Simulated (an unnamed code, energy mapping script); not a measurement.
# LiMnO2 in the alpha-NaFeO2 structure: exchange couplings from total energies, part 2 of 2

Aim: the exchange couplings of LiMnO2 in the alpha-NaFeO2 structure from the energies of a few collinear orders, and the ordering temperature that they give.

PBEsol with U = 7 eV on Mn d, ortho-atomic projectors; plane waves, U on orthogonalised atomic orbitals unless named otherwise, collinear spin, no spin–orbit coupling.

So far. Step 4 (Run 2 (compensated +−; cell A, 8 atoms)): The run ends antiferromagnetic, 43.21 meV a magnetic atom above the parallel order of its cell, a difference that unlike orbital or electronic states can set, not exchange alone (energies taken at zero occupation width, not the printed F). Step 5 (Run 3 (parallel; cell B, 8 atoms)): The run ends ferromagnetic.

## Step 6: Run 4 (compensated +−; cell B, 8 atoms)

This order reverses 0 of the 6 neighbours at 2.96 Å, 6 of the 6 neighbours at 5.05 Å and 0 of the 6 neighbours at 5.13 Å, counted for an average magnetic atom.

The input, input.yaml:

```yaml
crystal:
  lattice:
    - [1.482109535, -2.567089017, -8.685e-06]
    - [2.96421907, 0.0, 0.0]
    - [1.482109535, -0.855728503, 9.506209095]
  atoms:
    - { symbol: Li, position: [0.0, 0.0, 0.0] }
    - { symbol: Li, position: [0.5, 0.5, 0.5] }
    - { symbol: Mn, position: [0.75, 0.75, 0.75], spin: 4.5 }
    - { symbol: Mn, position: [0.25, 0.25, 0.25], spin: -4.5 }
    - { symbol: O, position: [0.878054658, 0.878054658, 0.365836028] }
    - { symbol: O, position: [0.378054658, 0.378054658, 0.865836028] }
    - { symbol: O, position: [0.621945342, 0.621945342, 0.134163972] }
    - { symbol: O, position: [0.121945342, 0.121945342, 0.634163972] }
magnetization:
  spin_polarized: true
kpoints:
  mp_grid: { grid: [12, 12, 12] }
hamiltonian:
  xc: pbesol
  hubbard:
    sites:
      - { species: Mn, l: d, u_eff: 7.0 }
      - { site: 2, l: d, u_eff: 7.0, starting_ns: [{ spin: up, occupation_matrix: mn2_major }, { spin: down, occupation_matrix: mn2_minor }] }
      - { site: 3, l: d, u_eff: 7.0, starting_ns: [{ spin: up, occupation_matrix: mn2_minor }, { spin: down, occupation_matrix: mn2_major }] }
    projectors: ortho-atomic
    occupation_matrices:
      mn2_major:
        matrix:
          - [0.998, 0.0, 0.0, 0.0, 0.0]
          - [0.0, 0.91, 0.0, 0.0, 0.064]
          - [0.0, 0.0, 0.91, 0.064, 0.0]
          - [0.0, 0.0, 0.064, 0.95, 0.0]
          - [0.0, 0.064, 0.0, 0.0, 0.95]
      mn2_minor:
        matrix:
          - [0.043, 0.0, 0.0, 0.0, 0.0]
          - [0.0, 0.111, 0.0, 0.0, -0.053]
          - [0.0, 0.0, 0.111, -0.053, 0.0]
          - [0.0, 0.0, -0.053, 0.089, 0.0]
          - [0.0, -0.053, 0.0, 0.0, 0.089]
scf:
  occupations: { method: fermi_dirac, width: 0.05 }
output:
  eigenvalues: true
```

Command:

```
$ dft run input.yaml --threads 4 --pin off --max-ram 8192MiB --backend cpu --events-out ev --progress --plain --runs-dir out
```

Numbers of over 12 decimals in the logs are rounded to 6 here.

Output:

```text
[...]
Crystal: 8 atoms, lattice volume = 72.337 Å³
Basis set: ecut = 420 eV, 1387 PW (Γ)
Bands: 43, of which v1, the nominal top of the filled ones, is band 30 counted from 1 (29 counted from 0)
Symmetry: 12 space group operations
[...]
k-points: 189 of 1728
[...]
Starting moments: Σ|m| = 9 μB on 2 of 8 sites
[...]
k-point 1 ↑: bands = [... 26 lower, 7.8988, 7.8988, 7.9462, 10.1928, 10.1928, 14.3113, 14.4407, 14.4407, ... 9 higher]
  k-point 2 ↑: bands = [... 26 lower, 7.8928, 7.8974, 7.8974, 10.1929, 10.1929, 14.3531, 14.4407, 14.4407, ... 9 higher]
  k-point 188 ↓: bands = [... 26 lower, 6.7812, 6.8375, 6.9059, 9.4123, 9.4306, 14.7755, 14.9028, 14.9045, ... 9 higher]
Occupation matrices written to <dir>
[key lines of the parts left out:]
SCF converged after 15 iterations
Magnetization: 0.0000 μB (30.0000 up, 30.0000 down)
Free energy (F): -10384.967423 eV
Fermi energy:    9.571567 eV
```

Elapsed: 15 s, on 4 threads of Arm Neoverse V1, shared host; peak memory 1.1 GiB.

The run ends antiferromagnetic, 56.16 meV a magnetic atom above the parallel order of its cell, a difference that unlike orbital or electronic states can set, not exchange alone (energies taken at zero occupation width, not the printed F).

## Step 7: Parallel start in cell C (8 atoms)

A new cell needs its own zero of energy.

This run holds the same structure in another cell (b 2.964 → 5.052 Å, c 9.659 → 5.134 Å, α 81.2 → 99.8°, β 81.2 → 90.0°, γ 60.0 → 107.1°).

The input, input.yaml:

```yaml
crystal:
  lattice:
    - [2.96421907, 0.0, 0.0]
    - [-1.482109535, 0.855680257, 4.75310889]
    - [0.0, -5.134178034, -1.737e-05]
  atoms:
    - { symbol: Li, position: [0.5, 0.0, 0.5] }
    - { symbol: Li, position: [0.0, 0.0, 0.0] }
    - { symbol: Mn, position: [0.25, 0.5, 0.75], spin: 4.5 }
    - { symbol: Mn, position: [0.75, 0.5, 0.25], spin: 4.5 }
    - { symbol: O, position: [0.865836028, 0.731672055, 0.621945342] }
    - { symbol: O, position: [0.365836028, 0.731672055, 0.121945342] }
    - { symbol: O, position: [0.634163972, 0.268327945, 0.878054658] }
    - { symbol: O, position: [0.134163972, 0.268327945, 0.378054658] }
magnetization:
  spin_polarized: true
kpoints:
  mp_grid: { grid: [11, 11, 6] }
hamiltonian:
  xc: pbesol
  hubbard:
    sites:
      - { species: Mn, l: d, u_eff: 7.0 }
      - { site: 2, l: d, u_eff: 7.0, starting_ns: [{ spin: up, occupation_matrix: mn2_major }, { spin: down, occupation_matrix: mn2_minor }] }
      - { site: 3, l: d, u_eff: 7.0, starting_ns: [{ spin: up, occupation_matrix: mn2_major }, { spin: down, occupation_matrix: mn2_minor }] }
    projectors: ortho-atomic
    occupation_matrices:
      mn2_major:
        matrix:
          - [0.998, 0.0, 0.0, 0.0, 0.0]
          - [0.0, 0.91, 0.0, 0.0, 0.064]
          - [0.0, 0.0, 0.91, 0.064, 0.0]
          - [0.0, 0.0, 0.064, 0.95, 0.0]
          - [0.0, 0.064, 0.0, 0.0, 0.95]
      mn2_minor:
        matrix:
          - [0.043, 0.0, 0.0, 0.0, 0.0]
          - [0.0, 0.111, 0.0, 0.0, -0.053]
          - [0.0, 0.0, 0.111, -0.053, 0.0]
          - [0.0, 0.0, -0.053, 0.089, 0.0]
          - [0.0, -0.053, 0.0, 0.0, 0.089]
scf:
  occupations: { method: fermi_dirac, width: 0.05 }
output:
  eigenvalues: true
```

Output:

```text
[...]
Crystal: 8 atoms, lattice volume = 72.337 Å³
Basis set: ecut = 420 eV, 1389 PW (Γ)
Bands: 43, of which v1, the nominal top of the filled ones, is band 30 counted from 1 (29 counted from 0)
Symmetry: 8 space group operations
[...]
k-points: 204 of 726
[...]
Starting moments: Σ|m| = 9 μB on 2 of 8 sites
[...]
k-point 0 ↑: bands = [... 26 lower, 6.5320, 6.5455, 6.8439, 7.9315, 7.9318, 8.0337, 9.1961, 9.8367, ... 9 higher]
  k-point 1 ↑: bands = [... 26 lower, 6.4589, 6.9067, 7.0342, 7.7552, 7.9429, 8.0733, 9.2147, 9.8273, ... 9 higher]
  k-point 2 ↑: bands = [... 26 lower, 6.2645, 7.2481, 7.3965, 7.4222, 7.9210, 8.0046, 9.2335, 9.3688, ... 9 higher]
  k-point 203 ↓: bands = [... 26 lower, 14.2028, 14.2282, 14.9108, 14.9710, 15.1836, 15.2082, 15.4758, 15.5597, ... 9 higher]
Occupation matrices written to <dir>
[key lines of the parts left out:]
SCF converged after 16 iterations
Magnetization: 8.0000 μB (34.0000 up, 26.0000 down)
Free energy (F): -10385.070076 eV
Fermi energy:    9.617946 eV
```

Wall time 34 s (4 threads); peak memory 1.2 GiB; 2.2 min of CPU time.

The run ends ferromagnetic. For each magnetic atom its energy differs from the parallel run of the first cell by -0.37 meV, an error that one common reference would have brought in.

## Step 8: Run 6 (compensated +−; cell C, 8 atoms)

This order reverses 4 of the 6 neighbours at 2.96 Å, 2 of the 6 neighbours at 5.05 Å and 4 of the 6 neighbours at 5.13 Å, counted for an average magnetic atom.

input.yaml, as its differences from that of step 7:

```diff
@@ -9,3 +9,3 @@
     - { symbol: Mn, position: [0.25, 0.5, 0.75], spin: 4.5 }
-    - { symbol: Mn, position: [0.75, 0.5, 0.25], spin: 4.5 }
+    - { symbol: Mn, position: [0.75, 0.5, 0.25], spin: -4.5 }
     - { symbol: O, position: [0.865836028, 0.731672055, 0.621945342] }
@@ -24,3 +24,3 @@
       - { site: 2, l: d, u_eff: 7.0, starting_ns: [{ spin: up, occupation_matrix: mn2_major }, { spin: down, occupation_matrix: mn2_minor }] }
-      - { site: 3, l: d, u_eff: 7.0, starting_ns: [{ spin: up, occupation_matrix: mn2_major }, { spin: down, occupation_matrix: mn2_minor }] }
+      - { site: 3, l: d, u_eff: 7.0, starting_ns: [{ spin: up, occupation_matrix: mn2_minor }, { spin: down, occupation_matrix: mn2_major }] }
     projectors: ortho-atomic
```

Output:

```text
[...]
Crystal: 8 atoms, lattice volume = 72.337 Å³
Basis set: ecut = 420 eV, 1389 PW (Γ)
Bands: 43, of which v1, the nominal top of the filled ones, is band 30 counted from 1 (29 counted from 0)
Symmetry: 4 space group operations
[...]
k-points: 204 of 726
[...]
Starting moments: Σ|m| = 9 μB on 2 of 8 sites
[...]
k-point 0 ↑: bands = [... 26 lower, 7.8085, 7.8758, 8.0023, 9.5240, 9.9452, 14.0079, 14.2576, 14.6530, ... 9 higher]
  k-point 1 ↑: bands = [... 26 lower, 7.5642, 7.8428, 8.0340, 9.5405, 9.8176, 13.9693, 14.5375, 14.6474, ... 9 higher]
  k-point 2 ↑: bands = [... 26 lower, 7.3063, 7.7610, 7.9786, 9.5732, 9.6001, 13.8959, 14.5322, 14.6358, ... 9 higher]
  k-point 203 ↓: bands = [... 26 lower, 6.7754, 7.0185, 7.1286, 9.3003, 9.7850, 14.2646, 14.3139, 14.5380, ... 9 higher]
Occupation matrices written to <dir>
[key lines of the parts left out:]
SCF converged after 15 iterations
Magnetization: 0.0000 μB (30.0000 up, 30.0000 down)
Free energy (F): -10384.970647 eV
Fermi energy:    9.592617 eV
```

Elapsed: 16 s, on 4 threads; peak memory 1.1 GiB; 61 s of CPU time.

The run ends antiferromagnetic, 47.19 meV a magnetic atom above the parallel order of its cell, a difference that unlike orbital or electronic states can set, not exchange alone (energies taken at zero occupation width, not the printed F).

## Step 9: Order 7: parallel, cell D of 12 atoms

The parallel order again, as the reference for this cell.

The input, input.yaml:

```yaml
crystal:
  lattice:
    - [-1.482109535, 2.567089017, 8.685e-06]
    - [-1.482109535, -0.855680257, -4.75310889]
    - [-4.446328605, -4.278497777, 4.75309152]
  atoms:
    - { symbol: Li, position: [0.333333333, 0.666666667, 0.666666667] }
    - { symbol: Li, position: [0.666666667, 0.333333333, 0.333333333] }
    - { symbol: Li, position: [0.0, 0.0, 0.0] }
    - { symbol: Mn, position: [0.5, 0.5, 0.0], spin: 4.5 }
    - { symbol: Mn, position: [0.833333333, 0.166666667, 0.666666667], spin: 4.5 }
    - { symbol: Mn, position: [0.166666667, 0.833333333, 0.333333333], spin: 4.5 }
    - { symbol: O, position: [0.414630228, 0.097588402, 0.829260457] }
    - { symbol: O, position: [0.747963562, 0.764255068, 0.495927123] }
    - { symbol: O, position: [0.081296895, 0.430921735, 0.16259379] }
    - { symbol: O, position: [0.585369772, 0.902411598, 0.170739543] }
    - { symbol: O, position: [0.918703105, 0.569078265, 0.83740621] }
    - { symbol: O, position: [0.252036438, 0.235744932, 0.504072877] }
magnetization:
  spin_polarized: true
kpoints:
  mp_grid: { grid: [11, 7, 11] }
hamiltonian:
  xc: pbesol
  hubbard:
    sites:
      - { species: Mn, l: d, u_eff: 7.0 }
      - { site: 3, l: d, u_eff: 7.0, starting_ns: [{ spin: up, occupation_matrix: mn2_major }, { spin: down, occupation_matrix: mn2_minor }] }
      - { site: 4, l: d, u_eff: 7.0, starting_ns: [{ spin: up, occupation_matrix: mn2_major }, { spin: down, occupation_matrix: mn2_minor }] }
      - { site: 5, l: d, u_eff: 7.0, starting_ns: [{ spin: up, occupation_matrix: mn2_major }, { spin: down, occupation_matrix: mn2_minor }] }
    projectors: ortho-atomic
    occupation_matrices:
      mn2_major:
        matrix:
          - [0.998, 0.0, 0.0, 0.0, 0.0]
          - [0.0, 0.91, 0.0, 0.0, 0.064]
          - [0.0, 0.0, 0.91, 0.064, 0.0]
          - [0.0, 0.0, 0.064, 0.95, 0.0]
          - [0.0, 0.064, 0.0, 0.0, 0.95]
      mn2_minor:
        matrix:
          - [0.043, 0.0, 0.0, 0.0, 0.0]
          - [0.0, 0.111, 0.0, 0.0, -0.053]
          - [0.0, 0.0, 0.111, -0.053, 0.0]
          - [0.0, 0.0, -0.053, 0.089, 0.0]
          - [0.0, -0.053, 0.0, 0.0, 0.089]
scf:
  occupations: { method: fermi_dirac, width: 0.05 }
output:
  eigenvalues: true
```

Output:

```text
[...]
Crystal: 12 atoms, lattice volume = 108.505 Å³
Basis set: ecut = 420 eV, 2105 PW (Γ)
Bands: 64, of which v1, the nominal top of the filled ones, is band 45 counted from 1 (44 counted from 0)
Symmetry: 12 space group operations
[...]
k-points: 234 of 847
[...]
Starting moments: Σ|m| = 13.5 μB on 3 of 12 sites
[...]
k-point 0 ↑: bands = [... 41 lower, 6.9891, 6.9891, 7.2291, 7.2291, 7.9315, 7.9318, 8.0338, 9.7252, ... 15 higher]
  k-point 1 ↑: bands = [... 41 lower, 6.9229, 7.0458, 7.0972, 7.4074, 7.9022, 7.9350, 8.0396, 9.6308, ... 15 higher]
  k-point 2 ↑: bands = [... 41 lower, 6.8759, 6.8842, 7.2810, 7.5705, 7.8126, 7.9431, 8.0616, 9.5382, ... 15 higher]
  k-point 233 ↓: bands = [... 41 lower, 14.4462, 14.7093, 15.0579, 15.1652, 15.2246, 15.2926, 15.3299, 15.4562, ... 15 higher]
Occupation matrices written to <dir>
[key lines of the parts left out:]
SCF converged after 16 iterations
Magnetization: 12.0000 μB (51.0000 up, 39.0000 down)
Free energy (F): -15577.604019 eV
Fermi energy:    9.616264 eV
```

It took 99 s on 4 threads; peak memory 2.5 GiB; 6.3 min of CPU time.

The run ends ferromagnetic. For each magnetic atom its energy differs from the parallel run of the first cell by 0.12 meV, an error that one common reference would have brought in.

## Step 10: Uncompensated ++− start in cell D (12 atoms)

This order reverses 2.67 of the 6 neighbours at 2.96 Å, 2.67 of the 6 neighbours at 5.05 Å and 4 of the 6 neighbours at 5.13 Å, counted for an average magnetic atom.

input.yaml, as its differences from that of step 9:

```diff
@@ -11,3 +11,3 @@
     - { symbol: Mn, position: [0.833333333, 0.166666667, 0.666666667], spin: 4.5 }
-    - { symbol: Mn, position: [0.166666667, 0.833333333, 0.333333333], spin: 4.5 }
+    - { symbol: Mn, position: [0.166666667, 0.833333333, 0.333333333], spin: -4.5 }
     - { symbol: O, position: [0.414630228, 0.097588402, 0.829260457] }
@@ -29,3 +29,3 @@
       - { site: 4, l: d, u_eff: 7.0, starting_ns: [{ spin: up, occupation_matrix: mn2_major }, { spin: down, occupation_matrix: mn2_minor }] }
-      - { site: 5, l: d, u_eff: 7.0, starting_ns: [{ spin: up, occupation_matrix: mn2_major }, { spin: down, occupation_matrix: mn2_minor }] }
+      - { site: 5, l: d, u_eff: 7.0, starting_ns: [{ spin: up, occupation_matrix: mn2_minor }, { spin: down, occupation_matrix: mn2_major }] }
     projectors: ortho-atomic
```

Output:

```text
[...]
Crystal: 12 atoms, lattice volume = 108.505 Å³
Basis set: ecut = 420 eV, 2105 PW (Γ)
Bands: 64, of which v1, the nominal top of the filled ones, is band 45 counted from 1 (44 counted from 0)
Symmetry: 4 space group operations
[...]
k-points: 234 of 847
[...]
Starting moments: Σ|m| = 13.5 μB on 3 of 12 sites
[...]
k-point 0 ↑: bands = [... 41 lower, 7.3370, 7.8776, 7.9213, 8.0272, 9.7679, 9.8022, 9.9310, 10.2039, ... 15 higher]
  k-point 1 ↑: bands = [... 41 lower, 7.3918, 7.8490, 7.9225, 8.0251, 9.7638, 9.8024, 9.9191, 10.1889, ... 15 higher]
  k-point 2 ↑: bands = [... 41 lower, 7.5110, 7.7561, 7.9253, 8.0325, 9.7535, 9.8015, 9.8836, 10.1507, ... 15 higher]
  k-point 233 ↓: bands = [... 41 lower, 7.1702, 9.2071, 10.0574, 13.8350, 13.8895, 14.6093, 14.6932, 14.8185, ... 15 higher]
Occupation matrices written to <dir>
[key lines of the parts left out:]
SCF converged after 21 iterations
Magnetization: 4.0249 μB (47.0124 up, 42.9876 down)
Free energy (F): -15577.433885 eV
Fermi energy:    9.646173 eV
```

Run time: 1.9 min. Hardware: 4 threads; peak memory 2.6 GiB; 7.2 min of CPU time.

The run ends ferrimagnetic, 55.04 meV a magnetic atom above the parallel order of its cell, a difference that unlike orbital or electronic states can set, not exchange alone (energies taken at zero occupation width, not the printed F).

## Step 11: The fit

Each energy difference is a sum of couplings weighted by the pairs that the order reverses. A few near shells are fitted to the differences by least squares. Energies are those extrapolated to zero occupation width, not the free energies F.

The orders that converged (zero: parallel moments in the same cell):

| order | atoms | energy (meV a magnetic atom) | moments (μB) | moments kept as typed | opposed neighbours at 2.96, 5.05, 5.13 Å |
| --- | --- | --- | --- | --- | --- |
| parallel in cell A | 8 | 0.00 | 3.79 | yes | 0, 0, 0 |
| compensated +− in cell A | 8 | 43.21 | 3.71 | yes | 4, 4, 4 |
| parallel in cell B | 8 | 0.00 | 3.79 | yes | 0, 0, 0 |
| compensated +− in cell B | 8 | 56.16 | 3.78 | yes | 0, 6, 0 |
| parallel in cell C | 8 | 0.00 | 3.79 | yes | 0, 0, 0 |
| compensated +− in cell C | 8 | 47.19 | 3.70 | yes | 4, 2, 4 |
| parallel in cell D | 12 | 0.00 | 3.79 | yes | 0, 0, 0 |
| uncompensated ++− in cell D | 12 | 55.04 | 3.67 to 3.73 | yes | 2.67, 2.67, 4 |

Fitted to E = −Σ J e·e over ordered pairs of unit vectors (J > 0 favours parallel moments):

| pair | distance (Å) | neighbours | J (meV) |
| --- | --- | --- | --- |
| Mn–Mn | 2.96 | 6 | -4.79 |
| Mn–Mn | 5.05 | 6 | 4.38 |
| Mn–Mn | 5.13 | 6 | 7.15 |

## Step 12: Summary of results

* couplings: not to be trusted

What this shows: Between the runs the occupations of the corrected shell change by more than 0.2 electrons in one orbital, or the parallel runs differ in their moments. Whether a run was caught in another orbital state or the shell answers to the reversal itself, the energy differences hold more than the exchange of fixed moments, so a Heisenberg reading is in doubt. The cell was built from a prototype and relaxed; a distortion that needs a larger cell, or another structure that the compound may prefer, is not captured.

[Logs and program files are shortened in this print: banners, set-up blocks, solver, clock and traceback lines can be left out without a mark of their own.]

[Logs are printed without paths, hosts, clocks, repeated set-up lines and the standing remarks that a program may print on its own settings, such as how far it seeks lower states.]

[Hosts, paths, dates, database ids (printed as entryN), source tags and the programs' standing remarks are cut or masked in the printed files.]

[Where a cell is said to come from a database of computed structures, the database is the Materials Project.]
